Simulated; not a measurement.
**Straining SnH5CN2Cl3 (Amm2): density functionals against G0W0**

Does the cheap functional get the change of gap under strain right for SnH5CN2Cl3 (Amm2)?

Main program and level: unnamed code; a semilocal functional, HSE06 and G0W0, plane waves, PAW.

## (1) The structure

The structure is orthorhombic, space group Amm2 (No. 38). The conventional cell has a = 6.040 Å, b = 7.718 Å, c = 8.308 Å, α = 90.00°, β = 90.00°, γ = 90.00°. Nearest to Sn lie 6 Cl at 2.74 to 3.03 Å. Nearest to H lie 1 N at 1.02 Å. Nearest to H lie 1 N at 1.01 Å. Nearest to H lie 1 C at 1.09 Å. C has 1 H at 1.09 Å and 2 N at 1.31 Å nearest. N has 2 H at 1.01 to 1.02 Å and 1 C at 1.31 Å nearest. Farther neighbours and most contacts between anions are not listed.

The start is the Materials Project's (PBE, PBE+U or r2SCAN) relaxed structure.

## (2) Unstrained: relaxing the ions

Gaps follow bond lengths, so the structure is brought to rest first.

This step: DFT, PBE, plane waves, PAW; PAW set soft_1.

File input.yaml:

```yaml
crystal:
  lattice:
    - [6.040487, 0.0, 0.0]
    - [0.0, 3.859191, 4.153885]
    - [0.0, -3.859191, 4.153885]
  atoms:
    - { symbol: Sn, position: [0.5, 0.372251, 0.372251] }
    - { symbol: H, position: [0.205496, 0.725508, 0.725508] }
    - { symbol: H, position: [0.794504, 0.725508, 0.725508] }
    - { symbol: H, position: [0.329683, 0.916176, 0.916176] }
    - { symbol: H, position: [0.670317, 0.916176, 0.916176] }
    - { symbol: H, position: [0.0, 0.053322, 0.053322] }
    - { symbol: C, position: [0.0, 0.921717, 0.921717] }
    - { symbol: "N", position: [0.191086, 0.847581, 0.847581] }
    - { symbol: "N", position: [0.808914, 0.847581, 0.847581] }
    - { symbol: Cl, position: [0.5, 0.855812, 0.351215] }
    - { symbol: Cl, position: [0.5, 0.351215, 0.855812] }
    - { symbol: Cl, position: [0.0, 0.393951, 0.393951] }
kpoints:
  mp_grid: { grid: [4, 4, 4] }
hamiltonian:
  xc: pbe
  pseudopotentials: { kind: paw, paw: { folder: soft_1 } }
scf:
  occupations: { method: fermi_dirac, width: 0.02 }
relax:
  f_tol: 0.01
```

On the command line:

```bash
> dft run input.yaml --threads 2 --pin off --max-ram 92160MiB --backend cuda --events-out ev --progress --plain --runs-dir out --devices 1 --max-vram 13GiB
```

Numbers of over 12 decimals in the logs are rounded to 6 here.

Log:

```text
GPUs: using 1 of 1 available (devices: 1).
Engine: dft, x86_64-unknown-linux-gnu
Pseudopotentials: kind: paw
Pseudopotential: Sn, paw, valence charge 14, recommended cutoff 420 eV (normal), soft_1/Sn.paw
Pseudopotential: H, paw, valence charge 1, recommended cutoff 420 eV (normal), soft_1/H.paw
Pseudopotential: C, paw, valence charge 4, recommended cutoff 420 eV (normal), soft_1/C.paw
Pseudopotential: N, paw, valence charge 5, recommended cutoff 420 eV (normal), soft_1/N.paw
Pseudopotential: Cl, paw, valence charge 7, recommended cutoff 420 eV (normal), soft_1/Cl.paw
Functional definition: PBE
  parameter kappa = 0.804
  parameter beta = 0.066725
  exchange = pbe_x(kappa = kappa, mu = beta*pi^2/3)
  correlation = pbe_c(beta = beta)
device memory: the entry about to start is reckoned to put 2.0 GiB on a device that reports 25.8 GiB free (of which the cap on the GPU budget leaves the run 13.0 GiB)
GPU FFT provider: cuFFT
GPU libraries: cuBLAS 13.8.2, cuFFT 12.4.0, cuSOLVER 12.3.4
Crystal: 12 atoms, lattice volume = 193.666 Å³
Basis set: ecut = 420 eV, 3785 PW (Γ), exchange–correlation on 90×80×80 points (8 copies of the dense FFT grid, shifted against one another)
Bands: 39, of which v1, the nominal top of the filled ones, is band 27 counted from 1 (26 counted from 0)
Symmetry: 4 space group operations
Space group: Amm2 (ITA 38), of the structure as read, at distance tolerance 5.8e-5 Å
k-points: 21 of 64 (time reversal used)
Non-local potential: Sn, projectors of the file, l = 0: 2, l = 1: 2, l = 2: 2, l = 3: 1
Non-local potential: H, projectors of the file, l = 0: 2, l = 1: 1
Non-local potential: C, projectors of the file, l = 0: 2, l = 1: 2, l = 2: 1
Non-local potential: N, projectors of the file, l = 0: 2, l = 1: 2, l = 2: 1
Non-local potential: Cl, projectors of the file, l = 0: 2, l = 1: 2, l = 2: 1
PAW form: soft (Blöchl's): semilocal exchange-correlation on the pseudo side does not see the compensation charge
PAW one-centre angular grid: Sn, 590 points (default); XC on 64 Gauss nodes
PAW one-centre angular grid: H, 110 points (default); XC on 64 Gauss nodes
PAW one-centre angular grid: C, 110 points (default); XC on 64 Gauss nodes
PAW one-centre angular grid: N, 110 points (default); XC on 64 Gauss nodes
PAW one-centre angular grid: Cl, 110 points (default); XC on 64 Gauss nodes
Initial density: superposition of atomic densities (chi_scale 0.1, normalization cell), built separately for each of the 2 bonded fragments (scf.initial_density.interfragment_charge_transfer: auto; true builds it for the cell as a whole; a typed value also counts as a typed key of the start: scf.initial_density.chi_scale says what that changes, if anything)
Initial wavefunctions: pseudopotential atomic-orbital guess
[...]
relax step   2: F+E_penalty+E_count = -10367.43050508 eV  Δ(F+E_penalty+E_count) = -2.420e-3 eV  max|allowed force component| = 1.068e-1 eV/Å  Δτ_max = 0.0390 Å  (6 SCF iters, dr2 threshold 5.66e-7 eV, accepted)
[...]
relax step   5: F+E_penalty+E_count = -10367.43781849 eV  Δ(F+E_penalty+E_count) = -6.087e-4 eV  max|allowed force component| = 1.913e-2 eV/Å  Δτ_max = 0.0406 Å  (6 SCF iters, accepted)
[...]
relax step   9: F+E_penalty+E_count = -10367.43848302 eV  Δ(F+E_penalty+E_count) = -4.357e-8 eV  max|allowed force component| = 9.009e-3 eV/Å  Δτ_max = 0.0000 Å  (2 SCF iters, accepted)
SCF converged after 2 iterations
Free energy (F): -10367.438483 eV
Harris-Foulkes:  -10367.438483 eV  (|F-HF|=3.84e-8)
Internal energy: -10367.438483 eV  (E = F + TS)
E sigma→0 (E₀):  -10367.438483 eV
Fermi energy:    3.370041 eV
--- Per-component energies (eV) ---
  E_band       = -413.031386
  E_kinetic    = 1037.708973
  E_local      = -3381.462960  (includes V_loc(G=0)·N_el)
  E_nonlocal   = 335.982232
  E_hartree    = 1333.782789
  E_xc         = -654.680031
  E_vxc        = -689.649761  (∫ρ·V_xc dr)
  E_paw        = -6705.812599  (= ΣΔE_a)
  E_vpaw       = -383.171268  (= ΣTr[D̂ρ^β])
  E_aug_tail   = -0.002694  (compensation charges beyond the density's cutoff)
  E_ewald      = -2332.954193
  E_smearing   = -0.000000  (= −TS)
  E_closure    = -0.000000  (closes the sum)
  Σ components = -10367.438483   (vs F -10367.438483, Δ=0.00e0)
--- Forces (eV/Å), atoms counted from 1 ---
  atom   1  Sn    -0.00000000     0.00000000    -0.00388545
  atom   2  H      0.00020622    -0.00000000     0.00185641
  atom   3  H     -0.00020622    -0.00000000     0.00185641
  atom   4  H      0.00491809    -0.00000000     0.00152620
  atom   5  H     -0.00491809     0.00000000     0.00152620
  atom   6  H     -0.00000000     0.00000000     0.00198918
  atom   7  C      0.00000000    -0.00000000    -0.00116679
  atom   8  N     -0.00900881     0.00000000    -0.00565415
  atom   9  N      0.00900881    -0.00000000    -0.00565415
  atom  10  Cl     0.00000000     0.00078686     0.00488607
  atom  11  Cl     0.00000000    -0.00078686     0.00488607
  atom  12  Cl    -0.00000000     0.00000000    -0.00215791
  max |Σ_I F_I| component: 8.09e-6 eV/Å
--- Relaxed structure (9 steps of the walk, 9 accepted, 0 SCFs on fresh bases) ---
  F+E_penalty+E_count = -10367.43848302 eV   max|allowed force component| = 9.009e-3 eV/Å
  atoms:
    - { symbol: Sn, position: [0.5, 0.379147, 0.379147] }
    - { symbol: H, position: [0.204023, 0.723672, 0.723672] }
    - { symbol: H, position: [0.795977, 0.723672, 0.723672] }
    - { symbol: H, position: [0.329589, 0.914518, 0.914518] }
    - { symbol: H, position: [0.670411, 0.914518, 0.914518] }
    - { symbol: H, position: [0, 0.051783, 0.051783] }
    - { symbol: C, position: [0, 0.920262, 0.920262] }
    - { symbol: N, position: [0.190807, 0.846049, 0.846049] }
    - { symbol: N, position: [0.809193, 0.846049, 0.846049] }
    - { symbol: Cl, position: [0.5, 0.845809, 0.348245] }
    - { symbol: Cl, position: [0.5, 0.348245, 0.845809] }
    - { symbol: Cl, position: [0, 0.413073, 0.413073] }
```

Run time: 23 s. Hardware: 1 × NVIDIA H100 80GB HBM3 (shared by 6 runs) with 2 threads of AMD EPYC 7R13 (Zen 3), shared host; peak memory 1 GiB.

The steps of the relaxation:

| step | energy less that of the first step (eV) | largest force component (eV/Å) |
| --- | --- | --- |
| 1 | 0.0000 | 0.0952 |
| 2 | -0.0024 | 0.1068 |
| 3 | -0.0086 | 0.0231 |
| 4 | -0.0091 | 0.0209 |
| 5 | -0.0097 | 0.0191 |
| 6 | -0.0100 | 0.0467 |
| 7 | -0.0104 | 0.0267 |
| 8 | -0.0104 | 0.0091 |
| 9 | -0.0104 | 0.0090 |

The run keeps the 4 symmetry operations that it works with, so distortions that break them were not tested.

The atoms that moved most (Å):

| atom | dx | dy | dz | length |
| --- | --- | --- | --- | --- |
| Cl12 | 0.000 | 0.000 | 0.159 | 0.159 |
| Cl10 | 0.000 | -0.027 | -0.054 | 0.060 |
| Cl11 | 0.000 | 0.027 | -0.054 | 0.060 |
| Sn1 | 0.000 | 0.000 | 0.057 | 0.057 |
| H3 | 0.009 | 0.000 | -0.015 | 0.018 |
| H2 | -0.009 | 0.000 | -0.015 | 0.018 |
| H5 | 0.001 | 0.000 | -0.014 | 0.014 |
| H4 | -0.001 | 0.000 | -0.014 | 0.014 |

## (3) Unstrained: PBE

File input.yaml:

```yaml
crystal:
  lattice:
    - [6.040487, 0.0, 0.0]
    - [0.0, 3.859191, 4.153885]
    - [0.0, -3.859191, 4.153885]
  atoms:
    - { symbol: Sn, position: [0.5, 0.3791473433, 0.3791473433] }
    - { symbol: H, position: [0.2040232191, 0.7236718177, 0.7236718177] }
    - { symbol: H, position: [0.7959767809, 0.7236718177, 0.7236718177] }
    - { symbol: H, position: [0.329588876, 0.9145182277, 0.9145182277] }
    - { symbol: H, position: [0.670411124, 0.9145182277, 0.9145182277] }
    - { symbol: H, position: [0.0, 0.0517828811, 0.0517828811] }
    - { symbol: C, position: [0.0, 0.9202618522, 0.9202618522] }
    - { symbol: "N", position: [0.1908067308, 0.8460492313, 0.8460492313] }
    - { symbol: "N", position: [0.8091932692, 0.8460492313, 0.8460492313] }
    - { symbol: Cl, position: [0.5, 0.8458089138, 0.3482450316] }
    - { symbol: Cl, position: [0.5, 0.3482450316, 0.8458089138] }
    - { symbol: Cl, position: [0.0, 0.4130734247, 0.4130734247] }
kpoints:
  mp_grid: { grid: [4, 4, 4] }
  band_path:
    path:
      - [0.0, 0.0, 0.0]
      - [0.0, 0.5, 0.5]
      - [0.0, 0.53421382, 0.46578618]
      - [0.0, 0.46578618, -0.46578618]
      - [0.5, 0.0, 0.0]
      - [0.5, 0.46578618, -0.46578618]
      - [0.5, 0.53421382, 0.46578618]
      - [0.5, 0.5, 0.5]
    npoints: 1
hamiltonian:
  xc: pbe
  pseudopotentials: { kind: paw, paw: { folder: soft_1 } }
scf:
  occupations: { method: fermi_dirac, width: 0.02 }
  n_extra_bands: 8
output:
  eigenvalues: true
  forces: true
  stress: true
```

Log:

```text
[...]
GPUs: using 1 of 1 available (devices: 1).
[...]
GPU FFT provider: cuFFT
GPU libraries: cuBLAS 13.8.2, cuFFT 12.4.0, cuSOLVER 12.3.4
Crystal: 12 atoms, lattice volume = 193.666 Å³
Basis set: ecut = 420 eV, 3785 PW (Γ), exchange–correlation on 90×80×80 points (8 copies of the dense FFT grid, shifted against one another)
Bands: 35, of which v1, the nominal top of the filled ones, is band 27 counted from 1 (26 counted from 0)
Symmetry: 4 space group operations
[...]
k-points: 21 of 64 (time reversal used)
[...]
GPU buffer pool allocated for 72000 grid points (all kernels)
[...]
SCF iter   1: F=—  HF=-10370.258091 eV  |F-HF|=—  |Δ(HF+E_count)|=         —  Δρ=7.30e-2  dr2=8.96e0  ethr=3.10e-3  ⟨swp⟩=9.3  Hψ=3940  notcnv=0
[...]
SCF iter   9: F=-10367.438483 eV  HF=-10367.438483 eV  |F-HF|=4.15e-8  |Δ(HF+E_count)|=   8.42e-7  Δρ=3.79e-6  dr2=3.12e-8  ethr=1.85e-10  ⟨swp⟩=15.5  Hψ=4947  notcnv=0
SCF 1 converged in 9 iterations: F = -10367.438483 eV  dr2 = 3.12e-8
[...]
NSCF: frozen V_eff on 8 k-points
SCF converged after 9 iterations
Free energy (F): -10367.438483 eV
[...]
Internal energy: -10367.438483 eV  (E = F + TS)
E sigma→0 (E₀):  -10367.438483 eV
Fermi energy:    3.370052 eV
[...]
--- Forces (eV/Å), atoms counted from 1 ---
  atom   1  Sn    -0.00000000     0.00000000    -0.00394321
  atom   2  H      0.00023065    -0.00000000     0.00184681
  atom   3  H     -0.00023065    -0.00000000     0.00184681
  atom   4  H      0.00491749    -0.00000000     0.00152309
  atom   5  H     -0.00491749     0.00000000     0.00152309
  atom   6  H     -0.00000000     0.00000000     0.00201150
  atom   7  C      0.00000000    -0.00000000    -0.00121140
  atom   8  N     -0.00899870     0.00000000    -0.00566065
  atom   9  N      0.00899870    -0.00000000    -0.00566065
  atom  10  Cl     0.00000000     0.00078193     0.00487327
  atom  11  Cl     0.00000000    -0.00078193     0.00487327
  atom  12  Cl    -0.00000000     0.00000000    -0.00213573
  max |Σ_I F_I| component: 1.14e-4 eV/Å
--- Stress (GPa, compression-positive) ---
        0.431125      -0.000000      -0.000000
       -0.000000       0.669075       0.000000
       -0.000000       0.000000       0.981494
  P = ⅓ Tr σ = 0.6939 GPa (6.939 kbar)
--- Band table (eV; the first three rows and the last of 21) ---
  k-point 0: bands = [... 23 lower, -0.0084, 0.3308, 0.5694, 0.7701, 5.4748, 6.4569, 7.0194, 7.6135, ... 4 higher]
  k-point 1: bands = [... 23 lower, 0.0834, 0.3613, 0.6364, 0.7509, 5.4817, 6.5203, 6.7831, 6.8574, ... 4 higher]
  k-point 2: bands = [... 23 lower, 0.4274, 0.4508, 0.6846, 1.1407, 5.1767, 5.5094, 6.6062, 7.3954, ... 4 higher]
  k-point 20: bands = [... 23 lower, 0.2046, 0.6115, 0.8799, 2.6438, 4.0963, 4.5689, 4.6348, 5.6847, ... 4 higher]
```

Elapsed: 12 s, on 1 × NVIDIA H100 80GB HBM3 (shared by 6 runs) with 2 threads; peak memory 0.96 GiB.

Reading the cycles: dr2 is the Hartree energy of the density residual (eV), the measure of convergence; HF is the Harris–Foulkes estimate of the energy, which meets the free energy F at convergence.

This step gave:

```
pressure             : 0.6939 GPa
gap                  : 1.452 eV
valence top at       : T
conduction bottom at : T
least direct gap     : 1.452 eV
```

The gap is direct, at (0.500, 0.500, 0.500).

## (4) Unstrained: G0W0

G0W0 replaces the xc potential by the self-energy, built once from these orbitals. Only a window of levels is corrected, while the sums run over the empty bands that the input names. This step takes PAW set soft_1 files.

This step: G0W0 on PBE, plane waves, PAW; PAW set soft_1.

input.yaml, the sections that differ from step 3:

```yaml
kpoints:
  mp_grid: { grid: [2, 2, 2] }
scf:
  occupations: { method: fixed }
gw:
  n_empty_bands: 728
  ecut_chi: 140
  qp_bands: [v4, c4]
  qp_kpoints: band_edges
  screening: { model: contour_deformation }
# crystal, hamiltonian: as in step 3
# output: removed
```

Log:

```text
GPUs: using 1 of 1 available (devices: 1).
[...]
GPU FFT provider: cuFFT
GPU libraries: cuBLAS 13.8.2, cuFFT 12.4.0, cuSOLVER 12.3.4
Crystal: 12 atoms, lattice volume = 193.666 Å³
Basis set: ecut = 420 eV, 3785 PW (Γ)
Bands: 39, of which v1, the nominal top of the filled ones, is band 27 counted from 1 (26 counted from 0)
Symmetry: 4 space group operations
[...]
k-points: 6 of 8
[...]
GPU buffer pool allocated for 72000 grid points (all kernels)
[...]
SCF iter   1: F=—  HF=-10369.823110 eV  |F-HF|=—  |Δ(HF+E_count)|=         —  Δρ=7.30e-2  dr2=8.90e0  ethr=3.10e-3  ⟨swp⟩=5.0  Hψ=908  notcnv=0  defer=56
[...]
SCF iter   9: F=-10367.032236 eV  HF=-10367.032236 eV  |F-HF|=2.11e-8  |Δ(HF+E_count)|=   4.85e-7  Δρ=2.21e-6  dr2=1.03e-8  ethr=1.85e-10  ⟨swp⟩=15.2  Hψ=1498  notcnv=0
SCF 1 converged in 9 iterations: F = -10367.032236 eV  dr2 = 1.03e-8
[...]
G₀W₀ screening: q 1/6
[... further progress lines ...]
[...]
SCF converged after 9 iterations
Free energy (F): -10367.032236 eV
[...]
Internal energy: -10367.032236 eV  (E = F + TS)
E sigma→0 (E₀):  -10367.032236 eV
Fermi energy:    2.654142 eV
[...]
--- Band table (eV; the first three rows and the last of 6) ---
  k-point 0: bands = [... 23 lower, 0.0348, 0.3789, 0.6127, 0.8170, 5.4898, 6.4699, 7.0050, 7.6090, ... 8 higher]
  k-point 1: bands = [... 23 lower, 0.4680, 0.4884, 0.7308, 1.1642, 5.1547, 5.5221, 6.5954, 7.4095, ... 8 higher]
  k-point 2: bands = [... 23 lower, 0.4074, 0.5926, 0.7047, 2.1342, 4.6107, 4.6765, 5.6696, 6.1860, ... 8 higher]
  k-point 5: bands = [... 23 lower, 0.2510, 0.6562, 0.9275, 2.6541, 4.0687, 4.5459, 4.6102, 5.6990, ... 8 higher]
--- G₀W₀: contour deformation, 7 samples at zero and on the imaginary axis and 1 off it, 8 q-points, 728 empty bands' worth ---
  eigenvalues of the whole cell's RPA ε∞ on this k-mesh (on a slab, of 1 + 4πα/V) = 6.7256, 7.4025, 7.6801; static W/v taken at q = 0 is 0.137814
  gw.qp_kpoints: band_edges: 6 of 6 stored k-points solved, in 1 pass; an edge of the gap read off the rows below is read off those points alone
  `?` marks the rows in doubt; gw_qp.tsv's column doubts and the gw_qp event give each row's grounds
    ik  band        ε_KS         Σx   Σc(E_QP)       V_xc       Z   E_QP_lin       E_QP  E_QP is
     0    24      0.0348   -20.4295     3.4908   -15.8285  0.7023    -1.1503    -1.0754  root
     0    25      0.3789   -20.4822     3.2512   -16.2311  0.7004    -0.6760    -0.6211  root
     0    26      0.6127   -20.0562     3.3493   -15.6356  0.6976    -0.5279    -0.4586  root
     0    27      0.8170   -20.4261     3.4939   -15.8244  0.6971    -0.3675    -0.2908  root
     0    28      5.4898    -8.7785    -4.3602   -14.2940  0.7476     6.7179     6.6450  root
     0    29      6.4699    -5.7169    -4.1185   -10.3426  0.7714     6.9862     6.9770  root
     0    30      7.0050    -9.1273    -4.4289   -13.9515  0.7079     7.4065     7.4002  root
     0    31      7.6090    -7.2807    -4.2670   -11.9192  0.7354     7.9870     7.9806  root
[...]
4    30      5.6272    -9.1772    -4.5461   -14.9778  0.7433     6.9838     6.8818  root ?
[...]
5    27      2.6541   -19.2940     1.3581   -17.1411  0.7353     1.8345     1.8594  root
     5    28      4.0687    -7.0328    -3.7460   -11.0576  0.7592     4.3500     4.3475  root
     5    29      4.5459    -7.9086    -3.9317   -12.1912  0.7557     4.9010     4.8967  root
     5    30      4.6102    -7.3994    -3.9115   -11.6439  0.7556     4.9471     4.9433  root
     5    31      5.6990    -9.3514    -4.6158   -15.2555  0.7416     7.1038     6.9872  root ?
```

Elapsed: 35 s, on 1 × NVIDIA H100 80GB HBM3 (shared by 6 runs) with 2 threads; peak memory 1.9 GiB.

This step gave:

| Quantity | Value |
| --- | --- |
| bands summed | 755 |
| RPA ε∞ on this mesh (eigenvalues) | 6.726, 7.402, 7.680 |
| plane waves in the screening matrix | 717 |
| q-points in the mesh | 8 |
| G0W0 gap on the mesh | 2.488 eV |
| k of the valence top | -0.5, -0.5, -0.5 |
| k of the conduction bottom | -0.5, -0.5, -0.5 |
| starting gap on the mesh | 1.415 eV |
| Z at the valence top | 0.7353 |
| Z at the conduction bottom | 0.7592 |
| least direct G0W0 gap on the computed points | 2.488 eV |

The gap on the mesh goes from 1.41 eV to 2.49 eV, a correction of +1.07 eV. Between the two edge states, bare exchange in place of the xc potential would open the gap by 6.18 eV, and correlation takes back 5.10 eV. The start differs from the 1.45 eV found before because the density comes from another mesh.

(Part 1 of 5 ends here.)

[Paths, hosts, dates, memory and timing lines, banners, echoed tables and standing remarks are left out of the program output.]

[Logs are printed without paths, hosts, clocks, repeated set-up lines and the standing remarks that a program may print on its own settings, such as how far it seeks lower states.]

[Runs of the session that timed out or met a known fault of the program may be left out.]

[Cells called generated may have been cut or substituted from an entry of the Crystallography Open Database or the Materials Project.]

[Hosts, paths, dates, database ids (printed as entryN), source tags and the programs' standing remarks are cut or masked in the printed files.]
